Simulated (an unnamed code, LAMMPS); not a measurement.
# Site preference of O in place of S in amorphous Hg22Cd11S33 (66 atoms), part 2 of 3

Aim: make O in place of S at several sites of amorphous Hg22Cd11S33 (66 atoms), relax each, and compare their energies.

unnamed code; Kohn-Sham DFT, PBE, PAW (set soft_1, large core), plane waves.

The cell: 22 Hg, 11 Cd and 33 S. The quench rate of 5 K/ps is many orders above laboratory rates. The network of bonds at the start is that of the classical potential that made the cell. Sampling is at Γ alone, for a cell whose shortest periodic width is 12 Å. No spin–orbit coupling is included.

So far. Step 2 (Single point at the start): The r.m.s. force at the start is 0.52 eV/Å.

**3. Relaxation**

With the cell held, the atoms are moved downhill towards a nearby minimum.

Input file input.yaml:

```yaml
crystal:
  lattice:
    - [12.1072, 0.0, 0.0]
    - [0.0, 12.1072, 0.0]
    - [0.0, 0.0, 12.1072]
  atoms:
    [... the 66 atom lines of step 2 ...]
kpoints:
  mp_grid: { grid: [1, 1, 1] }
hamiltonian:
  xc: pbe
  pseudopotentials: { kind: paw, core: large, paw: { folder: soft_1 } }
scf:
  occupations: { method: fermi_dirac, width: 0.05 }
output:
  forces: true
relax:
  f_tol: 0.05
  max_steps: 120
```

Command:

```
$ dft run input.yaml --threads 4 --pin off --max-ram 8192MiB --backend cpu --events-out ev --progress --plain --runs-dir out
```

Numbers of over 12 decimals in the logs are rounded to 6 here.

The program printed:

```text
[...]
Crystal: 66 atoms, lattice volume = 1774.725 Å³
Basis set: ecut = 420 eV, 34697 PW (Γ), exchange–correlation on 162×162×162 points (8 copies of the dense FFT grid, shifted against one another)
Bands: 410, of which v1, the nominal top of the filled ones, is band 341 counted from 1 (340 counted from 0)
Symmetry: 1 space group operations
[...]
k-points: 1
[...]
SCF iter   1: F=—  HF=-362817.918948 eV  |F-HF|=—  |Δ(HF+E_count)|=         —  Δρ=3.49e-2  dr2=7.06e1  ethr=3.10e-3  ⟨swp⟩=7.0  Hψ=1647  notcnv=0  defer=28
[...]
SCF iter  12: F=-362803.138935 eV  HF=-362803.138956 eV  |F-HF|=2.11e-5  |Δ(HF+E_count)|=   2.00e-5  Δρ=2.48e-5  dr2=2.54e-5  ethr=9.16e-9  ⟨swp⟩=2.0  Hψ=1381  notcnv=0
SCF 1 converged in 12 iterations: F = -362803.138935 eV  dr2 = 2.54e-5
[...]
relax step   1: F+E_penalty+E_count = -362803.13893475 eV  Δ(F+E_penalty+E_count) = +0.000e0 eV  max|allowed force component| = 1.866e0 eV/Å  Δτ_max = 0.0000 Å  (12 SCF iters, dr2 threshold 6.25e-5 eV, accepted)
[...]
relax step   2: F+E_penalty+E_count = -362807.40623724 eV  Δ(F+E_penalty+E_count) = -4.267e0 eV  max|allowed force component| = 8.381e-1 eV/Å  Δτ_max = 0.1938 Å  (7 SCF iters, dr2 threshold 1.00e-4 eV, accepted)
[...]
relax step   3: F+E_penalty+E_count = -362809.35302350 eV  Δ(F+E_penalty+E_count) = -1.947e0 eV  max|allowed force component| = 6.053e-1 eV/Å  Δτ_max = 0.1912 Å  (8 SCF iters, dr2 threshold 4.39e-5 eV, accepted)
relax step   4: F+E_penalty+E_count = -362810.59502907 eV  Δ(F+E_penalty+E_count) = -1.242e0 eV  max|allowed force component| = 8.142e-1 eV/Å  Δτ_max = 0.2000 Å  (7 SCF iters, dr2 threshold 7.39e-5 eV, accepted)
relax step   5: F+E_penalty+E_count = -362811.53032623 eV  Δ(F+E_penalty+E_count) = -9.353e-1 eV  max|allowed force component| = 5.389e-1 eV/Å  Δτ_max = 0.1944 Å  (6 SCF iters, dr2 threshold 1.00e-4 eV, accepted)
relax step   6: F+E_penalty+E_count = -362812.13701557 eV  Δ(F+E_penalty+E_count) = -6.067e-1 eV  max|allowed force component| = 5.626e-1 eV/Å  Δτ_max = 0.1949 Å  (6 SCF iters, dr2 threshold 1.00e-4 eV, accepted)
relax step   7: F+E_penalty+E_count = -362812.55149807 eV  Δ(F+E_penalty+E_count) = -4.145e-1 eV  max|allowed force component| = 4.410e-1 eV/Å  Δτ_max = 0.1954 Å  (5 SCF iters, dr2 threshold 1.00e-4 eV, accepted)
relax step   8: F+E_penalty+E_count = -362812.92938134 eV  Δ(F+E_penalty+E_count) = -3.779e-1 eV  max|allowed force component| = 2.376e-1 eV/Å  Δτ_max = 0.1952 Å  (5 SCF iters, dr2 threshold 1.00e-4 eV, accepted)
relax step   9: F+E_penalty+E_count = -362813.38214514 eV  Δ(F+E_penalty+E_count) = -4.528e-1 eV  max|allowed force component| = 2.459e-1 eV/Å  Δτ_max = 0.2000 Å  (7 SCF iters, dr2 threshold 1.64e-5 eV, accepted)
relax step  10: F+E_penalty+E_count = -362813.83739100 eV  Δ(F+E_penalty+E_count) = -4.552e-1 eV  max|allowed force component| = 2.423e-1 eV/Å  Δτ_max = 0.1951 Å  (7 SCF iters, dr2 threshold 1.76e-5 eV, accepted)
relax step  11: F+E_penalty+E_count = -362814.16232295 eV  Δ(F+E_penalty+E_count) = -3.249e-1 eV  max|allowed force component| = 3.610e-1 eV/Å  Δτ_max = 0.1950 Å  (6 SCF iters, dr2 threshold 5.70e-5 eV, accepted)
relax step  12: F+E_penalty+E_count = -362814.43578210 eV  Δ(F+E_penalty+E_count) = -2.735e-1 eV  max|allowed force component| = 4.812e-1 eV/Å  Δτ_max = 0.1957 Å  (6 SCF iters, dr2 threshold 1.00e-4 eV, accepted)
relax step  13: F+E_penalty+E_count = -362814.66382505 eV  Δ(F+E_penalty+E_count) = -2.280e-1 eV  max|allowed force component| = 4.440e-1 eV/Å  Δτ_max = 0.1953 Å  (5 SCF iters, dr2 threshold 1.00e-4 eV, accepted)
relax step  14: F+E_penalty+E_count = -362814.83560214 eV  Δ(F+E_penalty+E_count) = -1.718e-1 eV  max|allowed force component| = 2.684e-1 eV/Å  Δτ_max = 0.1957 Å  (5 SCF iters, dr2 threshold 1.00e-4 eV, accepted)
relax step  15: F+E_penalty+E_count = -362815.07729865 eV  Δ(F+E_penalty+E_count) = -2.417e-1 eV  max|allowed force component| = 2.034e-1 eV/Å  Δτ_max = 0.2000 Å  (7 SCF iters, dr2 threshold 2.63e-5 eV, accepted)
relax step  16: F+E_penalty+E_count = -362815.22875394 eV  Δ(F+E_penalty+E_count) = -1.515e-1 eV  max|allowed force component| = 2.815e-1 eV/Å  Δτ_max = 0.1971 Å  (7 SCF iters, dr2 threshold 1.51e-5 eV, accepted)
relax step  17: F+E_penalty+E_count = -362815.32896004 eV  Δ(F+E_penalty+E_count) = -1.002e-1 eV  max|allowed force component| = 2.863e-1 eV/Å  Δτ_max = 0.1302 Å  (6 SCF iters, dr2 threshold 4.55e-5 eV, accepted)
relax step  18: F+E_penalty+E_count = -362815.41128649 eV  Δ(F+E_penalty+E_count) = -8.233e-2 eV  max|allowed force component| = 3.108e-1 eV/Å  Δτ_max = 0.1961 Å  (6 SCF iters, dr2 threshold 8.20e-5 eV, accepted)
relax step  19: F+E_penalty+E_count = -362815.55411632 eV  Δ(F+E_penalty+E_count) = -1.428e-1 eV  max|allowed force component| = 1.087e-1 eV/Å  Δτ_max = 0.2000 Å  (6 SCF iters, dr2 threshold 9.66e-5 eV, accepted)
relax step  20: F+E_penalty+E_count = -362815.64438325 eV  Δ(F+E_penalty+E_count) = -9.027e-2 eV  max|allowed force component| = 1.887e-1 eV/Å  Δτ_max = 0.1983 Å  (9 SCF iters, accepted)
relax step  21: F+E_penalty+E_count = -362815.72485910 eV  Δ(F+E_penalty+E_count) = -8.048e-2 eV  max|allowed force component| = 1.474e-1 eV/Å  Δτ_max = 0.1947 Å  (7 SCF iters, dr2 threshold 4.35e-6 eV, accepted)
relax step  22: F+E_penalty+E_count = -362815.79881331 eV  Δ(F+E_penalty+E_count) = -7.395e-2 eV  max|allowed force component| = 1.119e-1 eV/Å  Δτ_max = 0.1922 Å  (7 SCF iters, dr2 threshold 1.33e-5 eV, accepted)
relax step  23: F+E_penalty+E_count = -362815.84213087 eV  Δ(F+E_penalty+E_count) = -4.332e-2 eV  max|allowed force component| = 9.929e-2 eV/Å  Δτ_max = 0.1940 Å  (7 SCF iters, dr2 threshold 7.22e-6 eV, accepted)
relax step  24: F+E_penalty+E_count = -362815.86565180 eV  Δ(F+E_penalty+E_count) = -2.352e-2 eV  max|allowed force component| = 9.563e-2 eV/Å  Δτ_max = 0.0549 Å  (7 SCF iters, dr2 threshold 5.68e-6 eV, accepted)
relax step  25: F+E_penalty+E_count = -362815.85903865 eV  Δ(F+E_penalty+E_count) = +6.613e-3 eV  max|allowed force component| = 2.294e-1 eV/Å  Δτ_max = 0.2000 Å  (8 SCF iters, dr2 threshold 7.20e-6 eV, rejected (line search))
relax step  26: F+E_penalty+E_count = -362815.90392735 eV  Δ(F+E_penalty+E_count) = -3.828e-2 eV  max|allowed force component| = 4.713e-2 eV/Å  Δτ_max = 0.0999 Å  (10 SCF iters, accepted)
relax step  27: F+E_penalty+E_count = -362815.92372754 eV  Δ(F+E_penalty+E_count) = -1.980e-2 eV  max|allowed force component| = 7.282e-2 eV/Å  Δτ_max = 0.0978 Å  (9 SCF iters, accepted)
relax step  28: F+E_penalty+E_count = -362815.94454648 eV  Δ(F+E_penalty+E_count) = -2.082e-2 eV  max|allowed force component| = 9.694e-2 eV/Å  Δτ_max = 0.1461 Å  (9 SCF iters, accepted)
relax step  29: F+E_penalty+E_count = -362815.97055911 eV  Δ(F+E_penalty+E_count) = -2.601e-2 eV  max|allowed force component| = 1.285e-1 eV/Å  Δτ_max = 0.1947 Å  (7 SCF iters, dr2 threshold 9.40e-6 eV, accepted)
relax step  30: F+E_penalty+E_count = -362816.00776072 eV  Δ(F+E_penalty+E_count) = -3.720e-2 eV  max|allowed force component| = 1.373e-1 eV/Å  Δτ_max = 0.1960 Å  (6 SCF iters, dr2 threshold 1.65e-5 eV, accepted)
relax step  31: F+E_penalty+E_count = -362816.05164192 eV  Δ(F+E_penalty+E_count) = -4.388e-2 eV  max|allowed force component| = 1.175e-1 eV/Å  Δτ_max = 0.1967 Å  (6 SCF iters, dr2 threshold 1.88e-5 eV, accepted)
relax step  32: F+E_penalty+E_count = -362816.08440862 eV  Δ(F+E_penalty+E_count) = -3.277e-2 eV  max|allowed force component| = 1.049e-1 eV/Å  Δτ_max = 0.1952 Å  (6 SCF iters, dr2 threshold 1.01e-5 eV, accepted)
relax step  33: F+E_penalty+E_count = -362816.09588202 eV  Δ(F+E_penalty+E_count) = -1.147e-2 eV  max|allowed force component| = 1.304e-1 eV/Å  Δτ_max = 0.1105 Å  (7 SCF iters, dr2 threshold 8.07e-6 eV, accepted)
relax step  34: F+E_penalty+E_count = -362816.11310417 eV  Δ(F+E_penalty+E_count) = -1.722e-2 eV  max|allowed force component| = 8.180e-2 eV/Å  Δτ_max = 0.0776 Å  (6 SCF iters, dr2 threshold 1.36e-5 eV, accepted)
relax step  35: F+E_penalty+E_count = -362816.11046998 eV  Δ(F+E_penalty+E_count) = +2.634e-3 eV  max|allowed force component| = 8.752e-2 eV/Å  Δτ_max = 0.2000 Å  (7 SCF iters, dr2 threshold 2.63e-6 eV, rejected (line search))
relax step  36: F+E_penalty+E_count = -362816.13396648 eV  Δ(F+E_penalty+E_count) = -2.086e-2 eV  max|allowed force component| = 3.018e-2 eV/Å  Δτ_max = 0.0969 Å  (9 SCF iters, accepted)
[...]
relax step  37: F+E_penalty+E_count = -362816.13827082 eV  Δ(F+E_penalty+E_count) = -4.304e-3 eV  max|allowed force component| = 3.016e-2 eV/Å  Δτ_max = 0.0587 Å  (8 SCF iters, accepted)
SCF converged after 8 iterations
Free energy (F): -362816.138271 eV
[...]
Internal energy: -362816.137493 eV  (E = F + TS)
E sigma→0 (E₀):  -362816.137882 eV
Entropy (-TS):   -0.000778 eV (-0.012 meV/atom)
Fermi energy:    6.387600 eV
[...]
--- Forces (eV/Å), atoms counted from 1 ---
  atom   1  Hg    -0.00345547     0.00336087    -0.00053349
  atom   2  Hg    -0.00912574    -0.00126858    -0.00558599
  atom   3  Hg     0.00254957    -0.00012495    -0.01343299
  atom   4  Hg     0.00126971     0.01188593    -0.01213942
  atom   5  Hg     0.00112915    -0.01319629    -0.01738036
  atom   6  Hg     0.00873900    -0.00443773    -0.01430779
  atom   7  Hg     0.00751961    -0.01628949    -0.01443881
  atom   8  Hg    -0.01638813    -0.00384462    -0.00599801
  atom   9  Hg     0.00776974    -0.00579712    -0.00624579
  atom  10  Hg    -0.00466054     0.00970393     0.00732521
  atom  11  Hg    -0.00774375    -0.00836510     0.01104281
  atom  12  Hg    -0.00208185     0.00209962     0.00277990
  atom  13  Hg    -0.00610209     0.00088712     0.01017193
  atom  14  Hg     0.00688602     0.00628719     0.01613732
[...]
atom  65  S      0.02329204     0.00603974     0.02136381
  atom  66  S      0.00574232    -0.00544242    -0.00599854
  max |Σ_I F_I| component: 3.35e-5 eV/Å
--- Relaxed structure (37 steps of the walk, 35 accepted, 0 SCFs on fresh bases) ---
  F+E_penalty+E_count = -362816.13827082 eV   max|allowed force component| = 3.016e-2 eV/Å
  atoms:
    - { symbol: Hg, position: [0.459931, 0.343906, 0.769279] }
    - { symbol: Hg, position: [0.176781, 0.820725, 0.707950] }
    - { symbol: Hg, position: [0.00623145, 0.942414, 0.382030] }
    - { symbol: Hg, position: [0.819658, 0.824925, 0.974257] }
[...]
- { symbol: S, position: [0.382707, 0.498132, 0.516455] }
```

Elapsed: 11 min, on 4 threads of Arm Neoverse V1, shared host; peak memory 2.2 GiB; 44 min of CPU time.

The relaxation converged after 37 steps, 13.0 eV below its start, with a largest force component of 0.030 eV/Å.

**4. Single point at the relaxed geometry**

One more single point at the end of the walk gives the fuller output and checks the residual forces.

Input file input.yaml:

```yaml
crystal:
  lattice:
    - [12.1072, 0.0, 0.0]
    - [0.0, 12.1072, 0.0]
    - [0.0, 0.0, 12.1072]
  atoms:
    - { symbol: Hg, position: [0.45993, 0.34391, 0.76928] }
    - { symbol: Hg, position: [0.17678, 0.82073, 0.70795] }
    - { symbol: Hg, position: [0.00623, 0.94241, 0.38203] }
    - { symbol: Hg, position: [0.81966, 0.82492, 0.97426] }
    - { symbol: Hg, position: [0.33216, 0.06208, 0.08998] }
    - { symbol: Hg, position: [0.04418, 0.51423, 0.22782] }
    [... 54 atom lines left out ...]
    - { symbol: S, position: [0.57229, 0.57146, 0.05304] }
    - { symbol: S, position: [0.08495, 0.55348, 0.00373] }
    - { symbol: S, position: [0.02588, 0.31354, 0.30168] }
    - { symbol: S, position: [0.20402, 0.63942, 0.26716] }
    - { symbol: S, position: [0.22034, 0.9976, 0.23454] }
    - { symbol: S, position: [0.38271, 0.49813, 0.51646] }
kpoints:
  mp_grid: { grid: [1, 1, 1] }
hamiltonian:
  xc: pbe
  pseudopotentials: { kind: paw, core: large, paw: { folder: soft_1 } }
scf:
  occupations: { method: fermi_dirac, width: 0.05 }
output:
  forces: true
  stress: true
  populations: true
  dos:
    method: { smearing: { sigma: 0.15 } }
    de: 0.1
    projected: { site_lists: { Cd: [Cd], Hg: [Hg], S: [S] } }
  eigenvalues: true
  write_density: true
  write_potential: true
  volumetric_format: npy
```

The program printed:

```text
[...]
Crystal: 66 atoms, lattice volume = 1774.725 Å³
Basis set: ecut = 420 eV, 34697 PW (Γ), exchange–correlation on 162×162×162 points (8 copies of the dense FFT grid, shifted against one another)
Bands: 410, of which v1, the nominal top of the filled ones, is band 341 counted from 1 (340 counted from 0)
Symmetry: 1 space group operations
[...]
k-points: 1
[...]
SCF iter   1: F=—  HF=-362831.107262 eV  |F-HF|=—  |Δ(HF+E_count)|=         —  Δρ=3.59e-2  dr2=5.94e1  ethr=3.10e-3  ⟨swp⟩=6.0  Hψ=1703  notcnv=0  defer=31
[...]
SCF iter  12: F=-362816.138265 eV  HF=-362816.138265 eV  |F-HF|=1.99e-8  |Δ(HF+E_count)|=   2.46e-7  Δρ=1.04e-6  dr2=4.17e-8  ethr=1.47e-11  ⟨swp⟩=19.0  Hψ=3969  notcnv=0
SCF 1 converged in 12 iterations: F = -362816.138265 eV  dr2 = 4.17e-8
[...]
SCF converged after 12 iterations
Free energy (F): -362816.138265 eV
[...]
Internal energy: -362816.137487 eV  (E = F + TS)
E sigma→0 (E₀):  -362816.137876 eV
Entropy (-TS):   -0.000778 eV (-0.012 meV/atom)
Fermi energy:    6.387604 eV
[...]
--- Forces (eV/Å), atoms counted from 1 ---
  atom   1  Hg    -0.00335521     0.00318601    -0.00072447
  atom   2  Hg    -0.00924040    -0.00216603    -0.00583920
  atom   3  Hg     0.00271182     0.00062229    -0.01290290
  atom   4  Hg     0.00122126     0.01204564    -0.01250441
  atom   5  Hg     0.00179391    -0.01290155    -0.01811574
  atom   6  Hg     0.00865118    -0.00435497    -0.01424720
  atom   7  Hg     0.00764373    -0.01624394    -0.01431115
  atom   8  Hg    -0.01582953    -0.00314495    -0.00694914
  atom   9  Hg     0.00768950    -0.00586722    -0.00597462
  atom  10  Hg    -0.00411068     0.01015781     0.00705584
  atom  11  Hg    -0.00816142    -0.00775874     0.01216346
  atom  12  Hg    -0.00204760     0.00210853     0.00261859
  atom  13  Hg    -0.00647214     0.00089932     0.00977605
  atom  14  Hg     0.00688795     0.00624783     0.01624077
[...]
atom  65  S      0.02300575     0.00604208     0.02174829
  atom  66  S      0.00550006    -0.00524886    -0.00610657
  max |Σ_I F_I| component: 3.43e-5 eV/Å
--- Stress (GPa, compression-positive) ---
        1.588790      -0.077820      -0.238823
       -0.077820       0.961609       0.113846
       -0.238823       0.113846       1.119971
  P = ⅓ Tr σ = 1.2235 GPa (12.235 kbar)
--- Band table (eV) ---
[...]
--- Löwdin populations: 66 sites ---
  site symbol       q [e]
     0     Hg     11.0649
     1     Hg     11.0277
     2     Hg     10.9910
[...]
65      S      6.8901
  spilling = 0.008960 (of n_electrons = 682.000000)
```

Run time: 43 s. Hardware: 4 threads; peak memory 2.2 GiB; 2.8 min of CPU time.

The run gave:

```
free energy                                      : -362816.1383 eV
free energy per atom                             : -5497.2142 eV/atom
SCF cycles                                       : 12
pressure                                         : 1.223 GPa
r.m.s. force component                           : 0.01037 eV/Å
longest force                                    : 0.03286 eV/Å
Fermi energy                                     : 6.388 eV
gap (highest filled to lowest empty level) : 0.7731 eV
spilling of the projection                       : 0.00896
```

[end of part 2 of 3]

[Logs are printed without paths, hosts, clocks, repeated set-up lines and the standing remarks that a program may print on its own settings, such as how far it seeks lower states.]

[Hosts, paths, dates, database ids (printed as entryN), source tags and the programs' standing remarks are cut or masked in the printed files.]
